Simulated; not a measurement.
# Alpha-Al2Se3 ferroelectric layer bilayer (AB) in a perpendicular field, part 2 of 3

Wanted: the out-of-plane response of the alpha-Al2Se3 ferroelectric layer bilayer (AB). A positive field points along +c.

Plane-wave DFT, PBE-D3(BJ), built-in PAW.

So far. Step 2 (Relaxing the slab): The lattice constant a goes from 3.790 to 3.740 Å.

## (3) Atoms held, field 0, start network

A sawtooth potential applies the field, turning back in the middle of the vacuum. With the dipole correction the typed value is the field outside the slab. The induced dipole is small, so the SCF threshold is tight.

The cell differs from the one that the last finished run ended in (c 63.624 → 33.729 Å).

File input.yaml:

```yaml
crystal:
  lattice:
    - [3.7400349656, 0.0, 0.0]
    - [-1.8700174828, 3.2389652912, 0.0]
    - [0.0, 0.0, 33.7292336789]
  atoms:
    - { symbol: Se, position: [0.0, 0.0, 0.2668308473] }
    - { symbol: Al, position: [0.3333333333, 0.6666666667, 0.3006018479] }
    - { symbol: Se, position: [0.3333333333, 0.6666666667, 0.3692282678] }
    - { symbol: Al, position: [0.6666666667, 0.3333333333, 0.4155473871] }
    - { symbol: Se, position: [0.0, 0.0, 0.4521036913] }
    - { symbol: Se, position: [0.6666666667, 0.3333333333, 0.5477968489] }
    - { symbol: Al, position: [0.0, 0.0, 0.5814378486] }
    - { symbol: Se, position: [0.0, 0.0, 0.6500747597] }
    - { symbol: Al, position: [0.3333333333, 0.6666666667, 0.696479078] }
    - { symbol: Se, position: [0.6666666667, 0.3333333333, 0.7331691527] }
kpoints:
  mp_grid: { grid: [12, 12, 1] }
  band_path:
    path: [[0, 0, 0], [0.5, 0, 0], [0.33333333, 0.33333333, 0], [0, 0, 0]]
    npoints: 16
hamiltonian:
  xc: pbe
  dispersion: d3bj
scf:
  occupations: { method: fermi_dirac, width: 0.02585 }
  convergence: { dr2_threshold: 1.0e-10 }
efield:
  axis: 3
  dipole_correction: true
  ramp_position: 0.97
  ramp_width: 0.06
  amplitude: 0
output:
  dos: { projected: true, e_range: [-6, 5] }
  write_potential: true
  write_density: true
  volumetric_format: npy
  elf: true
```

Started as:

```console
> dft run input.yaml --threads 4 --pin off --max-ram 8192MiB --backend cpu --events-out ev --progress --plain --runs-dir out
```

Numbers of over 12 decimals in the logs are rounded to 6 here.

The program printed:

```text
[...]
Crystal: 10 atoms, lattice volume = 408.591 Å³
Basis set: ecut = 420 eV, 8021 PW (Γ)
Bands: 65, of which v1, the nominal top of the filled ones, is band 54 counted from 1 (53 counted from 0)
Symmetry: 6 space group operations
[...]
k-points: 19 of 144 (time reversal used)
[...]
SCF iter   1: F=—  HF=-34975.717029 eV  |F-HF|=—  |Δ(HF+E_count)|=         —  Δρ=2.32e-3  dr2=7.19e-1  ethr=1.77e-3  p=-0.010 e·Å  D=-4.46e-3 V/Å  ΔV_dip=0.15 eV  dr2_dipole=6.77e-1  V_vac-E_F(+/−)=4.83/4.68 eV  ⟨swp⟩=9.3  Hψ=5405  notcnv=0  defer=8
efield: sawtooth ramp at fractional position 0.9700 (set: `efield.ramp_position`, or a place that a band, a saddle search or an elastic batch's reference lends), width 0.0600; the density the first Hamiltonian is built on has a dipole p = -0.010 e·Å; the dipole correction subtracts the counter field D = -4.46e-3 V/Å, which shifts the + side's vacuum level by +0.15 eV against the − side's; the planar-averaged density in the ramp window peaks in size at 7.9e-6 e/Å³
[...]
SCF iter   2: F=—  HF=-34976.099080 eV  |F-HF|=—  |Δ(HF+E_count)|=   3.82e-1  Δρ=1.37e-2  dr2=4.91e1  ethr=6.65e-4  p=-0.332 e·Å  D=-1.47e-1 V/Å  ΔV_dip=4.95 eV  dr2_dipole=4.27e1  V_vac-E_F(+/−)=7.08/2.12 eV  ⟨swp⟩=4.1  Hψ=1854  notcnv=0  defer=89  recentre
[...]
SCF iter  23: F=-34975.547736 eV  HF=-34975.547736 eV  |F-HF|=1.46e-10  |Δ(HF+E_count)|=  3.64e-11  Δρ=3.56e-8  dr2=2.20e-11  ethr=1.00e-12  p=-0.222 e·Å  D=-9.81e-2 V/Å  ΔV_dip=3.31 eV  dr2_dipole=5.51e-12  V_vac-E_F(+/−)=6.36/3.05 eV  ⟨swp⟩=16.0  Hψ=4913  notcnv=0
SCF 1 converged in 23 iterations: F = -34975.547736 eV  dr2 = 2.20e-11
[...]
NSCF: frozen V_eff on 49 k-points
efield: sawtooth ramp at fractional position 0.9700 (kept from the solve that this one continues, or follows in the run), width 0.0600; the density the first Hamiltonian is built on has a dipole p = -0.222 e·Å; the dipole correction subtracts the counter field D = -9.81e-2 V/Å, which shifts the + side's vacuum level by +3.31 eV against the − side's; the planar-averaged density in the ramp window peaks in size at 3.0e-6 e/Å³
WARN: The output density's exchange-correlation potential varies sharply where the density is thin. Do not read a vacuum level from v_tot or v_xc, or from such a field of the output density. On a cell that repeats whose density bears no net charge and no dipole along the vacuum's axis use v_es (v_loc + v_h of the components); under efield.dipole_correction with no amplitude use v_es + v_field, which holds any externa [...]
SCF converged after 23 iterations
Free energy (F): -34975.547736 eV
[...]
Internal energy: -34975.545925 eV  (E = F + TS)
E sigma→0 (E₀):  -34975.546830 eV
Entropy (-TS):   -0.001811 eV (-0.181 meV/atom)
Fermi energy:    2.211025 eV
Dipole field:    D = -0.098140 V/Å  (p = -0.221601 e·Å, saw-weighted, corrected)
Work function:   Φ+ = 6.3586 eV   Φ− = 3.0485 eV
Levels:          The Fermi level and band energies are counted from a zero that moves with the ramp; work functions are not
[...]
--- Band table (eV; the first three rows and the last of 19) ---
  k-point 0: bands = [... 50 lower, 1.6602, 1.6602, 2.1082, 2.1082, 2.4905, 3.6980, 4.2629, 4.6163, ... 7 higher]
  k-point 1: bands = [... 50 lower, 1.3017, 1.4651, 1.7630, 2.1518, 2.9026, 4.0850, 4.5585, 4.6813, ... 7 higher]
  k-point 2: bands = [... 50 lower, 0.9666, 1.0943, 1.3189, 2.1265, 3.3480, 4.0902, 4.5493, 4.9631, ... 7 higher]
  k-point 18: bands = [... 50 lower, -0.5314, 0.0132, 0.2403, 1.7034, 2.7448, 3.7964, 4.2732, 5.1885, ... 7 higher]
```

Wall time 72 s (4 threads of AMD EPYC (Zen 3), shared host); peak memory 1.5 GiB.

This step gave:

| Quantity | Value |
| --- | --- |
| energy at zero smearing | -34975.5468 eV |
| dipole along the normal | -0.2216 e·Å |
| gap along the path | 0.08462 eV |
| smallest direct gap along the path | 0.3824 eV |
| step between the vacuum levels | 3.310 eV |
| ionisation energy, upper face | 6.414 eV |
| electron affinity, upper face | 6.330 eV |
| ionisation energy, lower face | 3.104 eV |
| gap, the smaller of path and mesh | 0.08462 eV |

Running mean over a fixed 2.7 Å (it still follows the layers) of the planar mean; the ramp of the sawtooth is left out. Table of electron's electrostatic potential energy less the Fermi level by z:

```csv
z (Å),electron's electrostatic potential energy less the Fermi level (eV)
4,3.05
5,3.05
6,3.01
7,2.26
8,-0.916
9,-4.71
10,-5.25
11,-3.32
12,-2.61
13,-3.95
14,-4.84
15,-3.58
16,-0.292
17,1.04
18,-1.68
19,-4.21
20,-2.69
21,-1.16
22,-1.56
23,-3.11
24,-2.96
25,-0.366
26,3.49
27,6.02
28,6.34
29,6.36
30,6.36
```

The density of states has structure finer than the step of the table below, so its rows give means over 0.25 eV, whole bins alone (the curve runs from -6 to 2.02 eV). Peaks (eV: height): -5.860: 11.9, -5.310: 9.40, -5.230: 8.67, -4.370: 11.1, -2.660: 13.7, -2.140: 15.5, -0.620: 18.0.

Table of density of states by energy, zero at the Fermi level of the run, which the smearing sets inside the gap; means over each step:

```
energy (eV)  density of states (states/eV a cell)
      -5.75                                  5.87
      -5.50                                  4.34
      -5.25                                  6.14
      -5.00                                  4.15
      -4.75                                  3.93
      -4.50                                  5.71
      -4.25                                  8.60
      -4.00                                  6.39
      -3.75                                  6.67
      -3.50                                  6.20
      -3.25                                  4.94
      -3.00                                  5.55
      -2.75                                  6.83
      -2.50                                  5.90
      -2.25                                  6.88
      -2.00                                  7.05
      -1.75                                  3.77
      -1.50                                  2.41
      -1.25                                  2.52
      -1.00                                  4.48
      -0.75                                  3.00
      -0.50                                  5.35
      -0.25                                  1.49
       0.00                                 0.586
       0.25                                 0.882
       0.50                                  1.90
       0.75                                  2.71
       1.00                                  2.47
       1.25                                  3.19
       1.50                                  3.34
       1.75                                  3.30
```

Projected DOS per atom over height of the atomic layer and energy from the Fermi level. Layers: Se Al Se Al Se Se Al Se Al Se from below.

Ten even steps from '_' (0.00 states/eV) to '@' (2.55 states/eV), each cell a mean:
```
..--....____..______
..==....____________
..==__..____________
..==__..____________
__..________________
__________________..
______________--__++
______________++__@@
______________--__%%
______________--__--
____::__==..__--..--
____**__@@--__--..::
____--__**==__--..::
____--__==**..::..::
____--..--++....__..
::__==..--++..::..::
++__==..::==..::__..
**..::..::==::++::..
**..____....________
++..::..::____..____
==..::....____::::::
==::**::::....::____
```
Columns: height of the atomic layer (Å) from 9 to 24.7 (not evenly spaced); rows upwards: energy from the Fermi level (eV) from -5.96 to 1.96.

The electronic bands at the labelled points (eV, zero at the Fermi level of the run, which the smearing sets inside the gap):

```
  point  band 51  band 52  band 53  band 54  band 55  band 56  band 57  band 58
      Γ    -0.55    -0.55    -0.10    -0.10     0.28     1.49     2.05     2.41
halfway    -1.77    -1.49    -0.94    -0.21     0.82     1.54     2.08     2.41
      M    -2.09    -2.05    -0.95    -0.52     0.03     0.54     1.05     1.62
halfway    -2.56    -2.16    -1.50    -0.60     0.60     1.34     2.10     2.14
      K    -2.74    -2.20    -1.97    -0.51     0.53     1.59     2.06     2.98
halfway    -2.08    -1.32    -0.98    -0.71     1.51     1.86     2.59     2.61
      Γ    -0.55    -0.55    -0.10    -0.10     0.28     1.49     2.05     2.41
```

Valence density in the ca plane at fractional y = 0.000, with atoms of Se and Al within 0.2 Å of it. It is the smooth field of the valence electrons, not physical close to the nuclei.

Ten steps, logarithmic in the rise over the least value, from '0' (0 e/Å³) to '9' (28 e/Å³), each cell a mean:
```
00000000000000000125885210000000001258852100
00000000000000000013443210000000001234431000
00000000000000000001222100000011001122210000
00000000000000000000111100001111111111100000
00000000000000000000000000001121110000000000
00000000000000000000001000001111110010000000
00000000000000000001111100000111101111110000
00000000000000000012332110000000001123321000
00000000000000000124764210000000001247642100
00000000000000000126996210000000001269962100
```
Columns run along c (16.0 Å, from fractional 0.05 to 0.52 of the cell), rows up along a (3.7 Å). Atoms in or near the plane, at fractional coordinates: Se at (0.27, 0.00), Se at (0.45, 0.00).

Electrostatic potential energy in the ca plane at fractional y = 0.000, with atoms of Se and Al within 0.2 Å of it. With pseudopotentials it is smooth inside the atoms' cores, unlike the true potential.

Ten even steps from '0' (-17 eV) to '9' (7 eV), each cell a mean:
```
99999999999999999820330278999999998304403899
99999999999999999861001578999999988610016999
99999999999999999986445678899888887764578999
99999999999999999998876667888777776778899999
99999999999999999999876556788666665678999999
99999999999999999998876556788767766678999999
99999999999999999987666677888888877777789999
99999999999999999973113678899998888731147999
99999999999999999840110478999999998402205899
99999999999999999821440278999999997215513899
```
Columns run along c (16.0 Å, from fractional 0.05 to 0.52 of the cell; values clipped at the 3rd and 97th percentile), rows up along a (3.7 Å). Atoms in or near the plane, at fractional coordinates: Se at (0.27, 0.00), Se at (0.45, 0.00).

ELF in the ca plane at fractional y = 0.000, with atoms of Se and Al within 0.2 Å of it. It is the smooth field of the valence electrons, not physical close to the nuclei.

Values, 6 rows by 16 columns, each cell a mean:
```
0.00 0.00 0.00 0.00 0.04 0.42 0.84 0.58 0.67 0.16 0.06 0.07 0.45 0.57 0.79 0.29
0.00 0.00 0.00 0.00 0.01 0.17 0.59 0.73 0.68 0.22 0.41 0.44 0.41 0.74 0.65 0.12
0.00 0.00 0.00 0.00 0.00 0.01 0.09 0.27 0.38 0.35 0.68 0.78 0.38 0.34 0.14 0.15
0.00 0.00 0.00 0.00 0.00 0.03 0.21 0.43 0.49 0.32 0.63 0.72 0.38 0.48 0.27 0.13
0.00 0.00 0.00 0.00 0.02 0.26 0.72 0.76 0.71 0.19 0.27 0.28 0.43 0.76 0.75 0.16
0.00 0.00 0.00 0.00 0.05 0.46 0.85 0.44 0.63 0.16 0.03 0.04 0.45 0.45 0.76 0.33
```
Columns run along c (16.0 Å, from fractional 0.05 to 0.52 of the cell), rows up along a (3.7 Å). Atoms in or near the plane, at fractional coordinates: Se at (0.27, 0.00), Se at (0.45, 0.00).

The gap is 0.08 eV, with the valence edge 6.41 eV and the conduction edge 6.33 eV under the upper vacuum level.

## (4) Single point, field 0.1 V/Å

input.yaml: that of step 3 with these lines changed.

```diff
@@ -30,7 +30,6 @@
   dipole_correction: true
-  ramp_position: 0.97
-  ramp_width: 0.06
-  amplitude: 0
+  ramp_position: 0.9674
+  ramp_width: 0.0652
+  amplitude: 0.1
 output:
-  dos: { projected: true, e_range: [-6, 5] }
   write_potential: true
@@ -38,2 +37 @@
   volumetric_format: npy
-  elf: true
```

The program printed:

```text
[...]
Crystal: 10 atoms, lattice volume = 408.591 Å³
Basis set: ecut = 420 eV, 8021 PW (Γ)
Bands: 65, of which v1, the nominal top of the filled ones, is band 54 counted from 1 (53 counted from 0)
Symmetry: 6 space group operations
[...]
k-points: 19 of 144 (time reversal used)
[...]
k-point 0: bands = [... 50 lower, 1.6681, 1.6681, 2.1203, 2.1203, 2.4637, 3.6889, 4.2547, 4.5457, ... 7 higher]
  k-point 1: bands = [... 50 lower, 1.3161, 1.4737, 1.7752, 2.1631, 2.8734, 4.0710, 4.4864, 4.6760, ... 7 higher]
  k-point 2: bands = [... 50 lower, 0.9773, 1.1035, 1.3380, 2.1374, 3.3199, 4.0701, 4.5196, 4.9576, ... 7 higher]
  k-point 18: bands = [... 50 lower, -0.5235, 0.0147, 0.2458, 1.7220, 2.7311, 3.7781, 4.2808, 5.1827, ... 7 higher]
[key lines of the parts left out:]
SCF converged after 24 iterations
Free energy (F): -34975.531468 eV
Fermi energy:    2.210238 eV
Dipole field:    D = -0.045898 V/Å  (p = -0.103638 e·Å, saw-weighted, corrected)
```

Run time: 79 s. Hardware: 4 threads; peak memory 1.3 GiB.

The dipole is -0.104 e·Å, 0.118 e·Å from its value without field, and the gap 0.057 eV.

## (5) Atoms held, field -0.1 V/Å

input.yaml: that of step 4 with these lines changed.

```diff
@@ -32,3 +32,3 @@
   ramp_width: 0.0652
-  amplitude: 0.1
+  amplitude: -0.1
 output:
```

The program printed:

```text
[...]
Crystal: 10 atoms, lattice volume = 408.591 Å³
Basis set: ecut = 420 eV, 8021 PW (Γ)
Bands: 65, of which v1, the nominal top of the filled ones, is band 54 counted from 1 (53 counted from 0)
Symmetry: 6 space group operations
[...]
k-points: 19 of 144 (time reversal used)
[...]
k-point 0: bands = [... 50 lower, 1.6461, 1.6461, 2.0889, 2.0889, 2.5219, 3.7078, 4.2626, 4.6402, ... 7 higher]
  k-point 1: bands = [... 50 lower, 1.2809, 1.4500, 1.7439, 2.1335, 2.9357, 4.0989, 4.5941, 4.6939, ... 7 higher]
  k-point 2: bands = [... 50 lower, 0.9500, 1.0785, 1.2933, 2.1088, 3.3799, 4.1120, 4.5761, 4.9569, ... 7 higher]
  k-point 18: bands = [... 50 lower, -0.5435, 0.0095, 0.2333, 1.6783, 2.7630, 3.8189, 4.2613, 5.1936, ... 7 higher]
[key lines of the parts left out:]
SCF converged after 22 iterations
Free energy (F): -34975.575761 eV
Fermi energy:    2.211110 eV
Dipole field:    D = -0.150001 V/Å  (p = -0.338704 e·Å, saw-weighted, corrected)
```

The job ended after 72 s (4 threads; peak memory 1.3 GiB; 4.4 min of CPU time).

The dipole is -0.339 e·Å, -0.117 e·Å from its value without field, and the gap 0.124 eV.

## (6) Atoms held, field 0.2 V/Å

input.yaml: that of step 5 with these lines changed.

```diff
@@ -32,3 +32,3 @@
   ramp_width: 0.0652
-  amplitude: -0.1
+  amplitude: 0.2
 output:
```

The program printed:

```text
[...]
Crystal: 10 atoms, lattice volume = 408.591 Å³
Basis set: ecut = 420 eV, 8021 PW (Γ)
Bands: 65, of which v1, the nominal top of the filled ones, is band 54 counted from 1 (53 counted from 0)
Symmetry: 6 space group operations
[...]
k-points: 19 of 144 (time reversal used)
[...]
k-point 0: bands = [... 50 lower, 1.6727, 1.6727, 2.1288, 2.1288, 2.4378, 3.6778, 4.2030, 4.3764, ... 7 higher]
  k-point 1: bands = [... 50 lower, 1.3274, 1.4791, 1.7840, 2.1710, 2.8445, 4.0494, 4.3436, 4.6703, ... 7 higher]
  k-point 2: bands = [... 50 lower, 0.9849, 1.1094, 1.3539, 2.1449, 3.2918, 4.0462, 4.4715, 4.8376, ... 7 higher]
  k-point 18: bands = [... 50 lower, -0.5178, 0.0151, 0.2500, 1.7372, 2.7190, 3.7612, 4.2860, 5.1760, ... 7 higher]
[key lines of the parts left out:]
SCF converged after 23 iterations
Free energy (F): -34975.527018 eV
Fermi energy:    2.208947 eV
Dipole field:    D = 0.006515 V/Å  (p = 0.014711 e·Å, saw-weighted, corrected)
```

The job ended after 73 s (4 threads; peak memory 1.3 GiB).

The dipole is 0.0147 e·Å, 0.236 e·Å from its value without field, and the gap 0.036 eV.

(Continued in part 3 of 3.)

[Logs are printed without paths, hosts, clocks, repeated set-up lines and the standing remarks that a program may print on its own settings, such as how far it seeks lower states.]

[Hosts, paths, dates, database ids (printed as entryN), source tags and the programs' standing remarks are cut or masked in the printed files.]

[Maps of the electrostatic potential energy from the program leave out the sawtooth potential of an applied field or a dipole correction, so their vacuum need not be flat; planar profiles and work functions include it.]

[The density of states shown here was stored with 400 of the rows of the run's finer table, so its peaks can read low, often by over a quarter, or be missed, and its means over a window can be off by a tenth or more.]
